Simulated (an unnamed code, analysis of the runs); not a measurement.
# Scatterers in a linear Cu chain, part 3 of 5

Aim: how strongly do single defects scatter electrons in this chain?

unnamed code; DFT PBE, plane waves, PAW; relaxation of a chain's period (the session's first sound run).

So far, conductance of the junction (G₀): step 4 (transmission between the leads, 13 atoms, spin none) 1.00.

### 6. Relaxing the junction, 13 atoms, spin none, defect one Cu replaced by Tl

This step: DFT PBE, plane waves, PAW; relaxation of a junction in a chain, ends held (unnamed code).

System of this step: linear Cu chain, one Cu replaced by Tl. The cell holds 13 atoms: 12 Cu and 1 Tl. Cell: a = 7.500 Å, b = 7.500 Å, c = 30.167 Å, α = 90.0°, β = 90.0°, γ = 90.0°. Regions: held atoms, 7 atoms (7 Cu); free atoms, 6 atoms (5 Cu and 1 Tl). Vacuum lies along a and b. The structure's axis is c.

6 atoms at the defect are free to relax, while 7 stay where the perfect chain has them, so that the ends still repeat as a lead.

File input.yaml:

```yaml
crystal:
  lattice:
    - [7.5, 0.0, 0.0]
    - [0.0, 7.5, 0.0]
    - [0.0, 0.0, 30.1669504673]
  atoms:
    - { symbol: Cu, position: [0.5, 0.5, 0.0] }
    - { symbol: Cu, position: [0.5, 0.5, 0.076326397] }
    - { symbol: Cu, position: [0.5, 0.5, 0.152652795] }
    - { symbol: Cu, position: [0.5, 0.5, 0.228979192] }
    - { symbol: Cu, position: [0.5, 0.5, 0.30530559] }
    - { symbol: Cu, position: [0.5, 0.5, 0.381631987] }
    - { symbol: Tl, position: [0.5, 0.5, 0.461836801] }
    - { symbol: Cu, position: [0.5, 0.5, 0.542041615] }
    - { symbol: Cu, position: [0.5, 0.5, 0.618368013] }
    - { symbol: Cu, position: [0.5, 0.5, 0.69469441] }
    - { symbol: Cu, position: [0.5, 0.5, 0.771020808] }
    - { symbol: Cu, position: [0.5, 0.5, 0.847347205] }
    - { symbol: Cu, position: [0.5, 0.5, 0.923673603] }
kpoints:
  mp_grid: { grid: [1, 1, 2] }
scf:
  occupations: { method: fermi_dirac, width: 0.05 }
hamiltonian:
  xc: pbe
relax:
  constraints: [{ sites: [0, 1, 2, 3, 10, 11, 12] }]
  f_tol: 0.03
  max_steps: 40
```

Run with:

```console
$ dft run input.yaml --threads 4 --pin off --max-ram 8192MiB --backend cpu --events-out ev --progress --plain --runs-dir out
```

Numbers of over 12 decimals in the logs are rounded to 6 here.

The log of the run:

```text
Warning: crystal.symmetry: narrowed to the stabiliser of the relax constraints — unitary ops 16 → 8; lowered at sites 3, 9 (the operations that carried what is held of a site onto what its image site leaves free; the constrained walk keeps no symmetry that its constraints do not admit)
[...]
Crystal: 13 atoms, lattice volume = 1696.891 Å³
Basis set: ecut = 420 eV, 33213 PW (Γ), exchange–correlation on 108×108×432 points (8 copies of the dense FFT grid, shifted against one another)
Bands: 145, of which v1, the nominal top of the filled ones, is band 121 counted from 1 (120 counted from 0)
Symmetry: 8 space group operations
k-points: 2
[...]
SCF iter   1: F=—  HF=-90922.352639 eV  |F-HF|=—  |Δ(HF+E_count)|=         —  Δρ=4.47e-3  dr2=5.78e-1  ethr=1.77e-3  ⟨swp⟩=9.0  Hψ=1338  notcnv=0
[...]
SCF iter  12: F=-90922.347897 eV  HF=-90922.347914 eV  |F-HF|=1.63e-5  |Δ(HF+E_count)|=   2.99e-6  Δρ=3.06e-5  dr2=2.08e-5  ethr=9.34e-9  ⟨swp⟩=2.5  Hψ=852  notcnv=0
SCF 1 converged in 12 iterations: F = -90922.347897 eV  dr2 = 2.08e-5
[...]
relax step   1: F+E_penalty+E_count = -90922.34789729 eV  Δ(F+E_penalty+E_count) = +0.000e0 eV  max|allowed force component| = 7.080e-1 eV/Å  Δτ_max = 0.0000 Å  (12 SCF iters, dr2 threshold 2.25e-5 eV, accepted)
[...]
SCF iter   8: F=-90922.394653 eV  HF=-90922.394665 eV  |F-HF|=1.16e-5  |Δ(HF+E_count)|=   6.98e-7  Δρ=2.64e-5  dr2=1.66e-5  ethr=1.30e-8  ⟨swp⟩=4.0  Hψ=762  notcnv=0
SCF 2 converged in 8 iterations: F = -90922.394653 eV  dr2 = 1.66e-5
[...]
relax step   2: F+E_penalty+E_count = -90922.39465316 eV  Δ(F+E_penalty+E_count) = -4.676e-2 eV  max|allowed force component| = 2.134e-1 eV/Å  Δτ_max = 0.0625 Å  (8 SCF iters, dr2 threshold 3.13e-5 eV, accepted)
SCF iter   1: F=—  HF=-90922.400694 eV  |F-HF|=—  |Δ(HF+E_count)|=         —  Δρ=4.82e-4  dr2=2.90e-3  ethr=1.22e-5  ⟨swp⟩=3.5  Hψ=658  notcnv=0  defer=30
[...]
SCF iter   9: F=-90922.399719 eV  HF=-90922.399720 eV  |F-HF|=9.35e-7  |Δ(HF+E_count)|=   7.50e-7  Δρ=7.57e-6  dr2=1.23e-6  ethr=1.18e-9  ⟨swp⟩=4.0  Hψ=764  notcnv=0
SCF 3 converged in 9 iterations: F = -90922.399719 eV  dr2 = 1.23e-6
relax step   3: F+E_penalty+E_count = -90922.39971926 eV  Δ(F+E_penalty+E_count) = -5.066e-3 eV  max|allowed force component| = 1.663e-2 eV/Å  Δτ_max = 0.0280 Å  (9 SCF iters, dr2 threshold 2.85e-6 eV, accepted)
[...]
SCF iter   6: F=-90922.399720 eV  HF=-90922.399720 eV  |F-HF|=7.94e-8  |Δ(HF+E_count)|=   1.31e-8  Δρ=2.28e-6  dr2=9.14e-8  ethr=4.15e-11  ⟨swp⟩=2.0  Hψ=806  notcnv=0
SCF 4 converged in 6 iterations: F = -90922.399720 eV  dr2 = 9.14e-8
relax step   4: F+E_penalty+E_count = -90922.39972026 eV  Δ(F+E_penalty+E_count) = -1.001e-6 eV  max|allowed force component| = 1.654e-2 eV/Å  Δτ_max = 0.0000 Å  (6 SCF iters, accepted)
SCF converged after 6 iterations
Free energy (F): -90922.399720 eV
[...]
Internal energy: -90922.272158 eV  (E = F + TS)
E sigma→0 (E₀):  -90922.335939 eV
Entropy (-TS):   -0.127562 eV (-9.812 meV/atom)
Fermi energy:    -2.815739 eV
[...]
--- Forces (eV/Å), atoms counted from 1 ---
  atom   1  Cu     0.00000000     0.00000000     0.01403350
  atom   2  Cu     0.00000000     0.00000000    -0.01942861
  atom   3  Cu     0.00000000     0.00000000     0.00126430
  atom   4  Cu    -0.00000000     0.00000000    -0.20109651
  atom   5  Cu    -0.00000000     0.00000000     0.00513115
  atom   6  Cu    -0.00000000     0.00000000    -0.01489063
  atom   7  Tl    -0.00000000     0.00000000     0.00004318
  atom   8  Cu    -0.00000000     0.00000000     0.01654333
  atom   9  Cu     0.00000000     0.00000000    -0.00921641
  atom  10  Cu    -0.00000000     0.00000000     0.01137807
  atom  11  Cu     0.00000000     0.00000000     0.18301038
  atom  12  Cu    -0.00000000     0.00000000     0.02873846
  atom  13  Cu    -0.00000000     0.00000000    -0.01548893
  max |Σ_I F_I| component: 2.13e-5 eV/Å
--- Relaxed structure (4 steps of the walk, 4 accepted, 0 SCFs on fresh bases) ---
  F+E_penalty+E_count = -90922.39972026 eV   max|allowed force component| = 1.654e-2 eV/Å
  atoms:
    - { symbol: Cu, position: [0.5, 0.5, -2.6923076962281916e-10] }
    - { symbol: Cu, position: [0.5, 0.5, 0.076326] }
    - { symbol: Cu, position: [0.5, 0.5, 0.152653] }
    - { symbol: Cu, position: [0.5, 0.5, 0.228979] }
    - { symbol: Cu, position: [0.5, 0.5, 0.304388] }
    - { symbol: Cu, position: [0.5, 0.5, 0.379716] }
    - { symbol: Tl, position: [0.5, 0.5, 0.462377] }
    - { symbol: Cu, position: [0.5, 0.5, 0.545043] }
    - { symbol: Cu, position: [0.5, 0.5, 0.620370] }
    - { symbol: Cu, position: [0.5, 0.5, 0.695814] }
    - { symbol: Cu, position: [0.5, 0.5, 0.771021] }
    - { symbol: Cu, position: [0.5, 0.5, 0.847347] }
    - { symbol: Cu, position: [0.5, 0.5, 0.923674] }
```

Elapsed: 31 s, on 4 threads of Arm Neoverse V1, shared host; peak memory 2.5 GiB.

The steps of the relaxation:

```csv
step,energy less that of the first step (eV),largest force component (eV/Å)
1,0.0000,0.7080
2,-0.0468,0.2134
3,-0.0518,0.0166
4,-0.0518,0.0165
```

The atoms that moved most (Å):

```csv
atom,dx,dy,dz,length
Cu8,0.000,0.000,0.091,0.091
Cu9,0.000,0.000,0.060,0.060
Cu6,0.000,0.000,-0.058,0.058
Cu10,0.000,0.000,0.034,0.034
Cu5,0.000,0.000,-0.028,0.028
Tl7,0.000,0.000,0.016,0.016
```

Numbers from this step:

```
energy at zero smearing : -90922.3359 eV
```

The largest force component on a free atom ends at 0.017 eV/Å, under the limit of 0.03. Tl ends nearest to Cu at 2.49 Å and Cu at 2.49 Å.

### 7. Transmission, 13 atoms, spin none

This step: DFT PBE, plane waves, PAW; transmission of a junction in a chain (unnamed code).

The transmission is computed for this geometry in the same way.

File input.yaml:

```yaml
crystal:
  lattice:
    - [7.5, 0.0, 0.0]
    - [0.0, 7.5, 0.0]
    - [0.0, 0.0, 30.1669504673]
  atoms:
    - { symbol: Cu, position: [0.5, 0.5, -3.0e-10] }
    - { symbol: Cu, position: [0.5, 0.5, 0.0763263972] }
    - { symbol: Cu, position: [0.5, 0.5, 0.1526527947] }
    - { symbol: Cu, position: [0.5, 0.5, 0.2289791922] }
    - { symbol: Cu, position: [0.5, 0.5, 0.304388394] }
    - { symbol: Cu, position: [0.5, 0.5, 0.3797155133] }
    - { symbol: Tl, position: [0.5, 0.5, 0.462376598] }
    - { symbol: Cu, position: [0.5, 0.5, 0.5450429011] }
    - { symbol: Cu, position: [0.5, 0.5, 0.6203700143] }
    - { symbol: Cu, position: [0.5, 0.5, 0.6958139525] }
    - { symbol: Cu, position: [0.5, 0.5, 0.7710208077] }
    - { symbol: Cu, position: [0.5, 0.5, 0.8473472052] }
    - { symbol: Cu, position: [0.5, 0.5, 0.9236736027] }
kpoints:
  mp_grid: { grid: [1, 1, 4] }
scf:
  occupations: { method: fermi_dirac, width: 0.05 }
hamiltonian:
  xc: pbe
output:
  transmission:
    e_range: [-2, 2]
    de: 0.035
    kmesh: [1, 1]
    reduced_basis: true
    leads: [[12, 0]]
  dos: { projected: true, e_range: [-4, 3] }
  write_potential: true
  write_density: true
  volumetric_format: npy
```

The log of the run:

```text
[...]
Crystal: 13 atoms, lattice volume = 1696.891 Å³
Basis set: ecut = 420 eV, 33213 PW (Γ)
Bands: 145, of which v1, the nominal top of the filled ones, is band 121 counted from 1 (120 counted from 0)
Symmetry: 8 space group operations
[...]
k-points: 3 of 4 (time reversal used)
[...]
SCF iter   1: F=—  HF=-90922.397668 eV  |F-HF|=—  |Δ(HF+E_count)|=         —  Δρ=3.29e-3  dr2=3.42e-1  ethr=1.77e-3  ⟨swp⟩=9.3  Hψ=2026  notcnv=0
[...]
SCF iter  16: F=-90922.413535 eV  HF=-90922.413535 eV  |F-HF|=1.06e-8  |Δ(HF+E_count)|=   1.13e-8  Δρ=1.59e-6  dr2=5.10e-8  ethr=4.15e-11  ⟨swp⟩=9.0  Hψ=1555  notcnv=0
SCF 1 converged in 16 iterations: F = -90922.413535 eV  dr2 = 5.10e-8
[...]
transmission: 38 of 228 steps passed
transmission: 76 of 228 steps passed
[...]
transmission: 228 of 228 steps passed
[...]
SCF converged after 16 iterations
Free energy (F): -90922.413535 eV
[...]
Internal energy: -90922.286757 eV  (E = F + TS)
E sigma→0 (E₀):  -90922.350146 eV
Entropy (-TS):   -0.126779 eV (-9.752 meV/atom)
Fermi energy:    -2.867084 eV
[...]
--- Band table (eV) ---
  k-point 0: bands = [... 117 lower, -3.0284, -2.9789, -2.9789, -2.7742, -2.7328, -1.6083, -1.6083, -1.4692, ... 20 higher]
  k-point 1: bands = [... 117 lower, -3.0295, -2.9811, -2.9811, -2.9802, -2.4734, -1.7717, -1.6083, -1.6083, ... 20 higher]
  k-point 2: bands = [... 117 lower, -3.0917, -3.0268, -2.9834, -2.9834, -2.1967, -2.0832, -1.6082, -1.6082, ... 20 higher]
--- Transmission ---
  basis      : 497 plane waves across, 38 finite elements along
  points     : 1, standing for a mesh of 1 x 1
[...]
filled         : 48.2 meV over the level at which it is neutral
    channels       : 1.000000e0 a spin
[...]
junction   : crystal 0 to crystal 0, 0.45 to 28.32 Å
    transmission   : 9.868570e-1 a spin
[...]
conductance    : 1.3595e14 S/m² at 300 K (1.3776e14 on every other energy)
[...]
resistance     : 6.4165e-4 Ω µm² beyond half of each lead's own
```

It took 64 s on 4 threads; peak memory 2.9 GiB.

This step gave:

- energy at zero smearing: -90922.3501 eV
- transmission at the energy nearest the Fermi level, one spin: 0.9869
- step of the lead's Hamiltonian: 4.8 meV
- conductance of the junction: 0.9870 G₀

Table of transmission, one spin by energy, zero at the Fermi level:

```csv
energy (eV),"transmission, one spin"
-2.000,0.860
-1.790,0.739
-1.615,0.566
-1.405,0.114
-1.195,0.457
-0.985,1.05
-0.915,1.06
-0.810,1.05
-0.600,1.03
-0.390,1.02
-0.215,1.02
-0.005,0.987
0.205,0.979
0.415,0.965
0.590,0.950
0.800,0.930
1.010,0.908
1.185,0.888
1.395,0.861
1.605,0.831
1.815,0.798
```

Open channels of the lead, one spin against energy, zero at the Fermi level:

```csv
energy (eV),"open channels of the lead, one spin"
-2.000,1
-1.790,1
-1.615,3
-1.405,3
-1.195,3
-0.985,4
-0.810,6
-0.600,6
-0.390,4
-0.215,4
-0.005,1
0.205,1
0.415,1
0.590,1
0.800,1
1.010,1
1.185,1
1.395,1
1.605,1
1.815,1
```

Projected DOS an atom over height of the atomic layer and energy from the Fermi level. Layers: Cu Cu Cu Cu Cu Tl Cu Cu Cu Cu Cu Cu Cu (hydrogen named only where alone); broadened by a Gaussian of 0.15 eV, since few k-points sample the long cell.

Ten even steps from '_' (0.0 states/eV) to '@' (13.2 states/eV), each cell a mean:
```
__________++______________
__________==______________
__________________________
__________________________
__________________________
__________________________
::--::..______..::--::::::
++++**==______==++++++++++
%%####@@______@@####%%####
++++++**..__..**++**++++++
::::::::==__--::::::::::::
::::::..@@__@@..::..::::::
::::::..++__++..::::::::::
..____..++__++....__......
________::__::..__________
__________________________
__________________________
__________________________
__________________________
__________________________
__________________________
__________________________
```
Columns: height of the atomic layer (Å) from 2.30 to 30.2; rows upwards: energy from the Fermi level (eV) from -3.98 to 1.47.

The conductance is 0.987 G₀, with 1 channel a spin open in the lead. The lead's Hamiltonian steps by 4.8 meV, which the program lets pass, though it counts in the error estimate.

### 8. Conductance and thermopower from T(E), 13 atoms (run 2)

This step: Landauer integrals over the computed T(E), interpolated linearly between its energies (analysis of the runs above).

Numbers from this step:

| Item | Value |
| --- | --- |
| conductance at 300 K, interpolated from T(E) | 0.9869 G₀ |
| thermopower at 300 K | 0.2887 μV/K |
| Lorenz number over L0 | 1.002 |

T(E) held rigid; rough near sharp steps of T(E). The conductance at 300 K by shift of the leads' level:

```csv
shift of the leads' level (eV),conductance at 300 K (G₀)
-1.6,0.526
-1.4,0.141
-1.2,0.456
-1.0,1.03
-0.8,1.05
-0.6,1.03
-0.4,1.02
-0.2,1.02
0.0,0.987
0.2,0.980
0.4,0.966
0.6,0.949
0.8,0.930
1.0,0.909
1.2,0.886
1.4,0.860
1.6,0.832
```

T(E) held rigid; rough near sharp steps of T(E). Table of thermopower at 300 K by shift of the leads' level:

```csv
shift of the leads' level (eV),thermopower at 300 K (μV/K)
-1.65,14.9
-1.55,36.2
-1.45,61.1
-1.40,39.8
-1.30,-65.5
-1.20,-55.5
-1.10,-29.1
-1.05,-13.4
-0.95,-2.13
-0.85,0.641
-0.75,1.08
-0.65,0.610
-0.60,0.371
-0.50,0.107
-0.40,0.0862
-0.30,0.183
-0.20,0.918
-0.15,1.32
-0.05,0.745
0.05,0.221
0.15,0.336
0.20,0.396
0.30,0.499
0.40,0.582
0.50,0.651
0.60,0.708
0.65,0.733
0.75,0.779
0.85,0.821
0.95,0.865
1.05,0.912
1.10,0.938
1.20,0.996
1.30,1.06
1.40,1.14
1.45,1.18
1.55,1.28
1.65,1.38
```

The two levels move by half the bias each and T(E) is held rigid. Table of current from the zero-bias T(E) by bias:

```csv
bias (V),current from the zero-bias T(E) (μA)
0.000,0
0.100,7.65
0.200,15.3
0.300,23.0
0.400,30.7
0.500,38.5
0.600,46.2
0.700,53.9
0.800,61.6
0.900,69.3
1.000,77.0
1.100,84.7
1.200,92.3
1.300,100.0
1.400,108
1.500,115
1.600,123
1.700,131
1.800,138
1.900,146
2.000,154
```

The thermopower is 0.289 μV/K. The Lorenz ratio is 1.00, where the Wiedemann-Franz law gives 1. Moving the level by up to 0.1 eV either way gives 0.22 to 1.3 μV/K.

[end of part 3 of 5]

[Logs are printed without paths, hosts, clocks, repeated set-up lines and the standing remarks that a program may print on its own settings, such as how far it seeks lower states.]

[Hosts, paths, dates, database ids (printed as entryN), source tags and the programs' standing remarks are cut or masked in the printed files.]
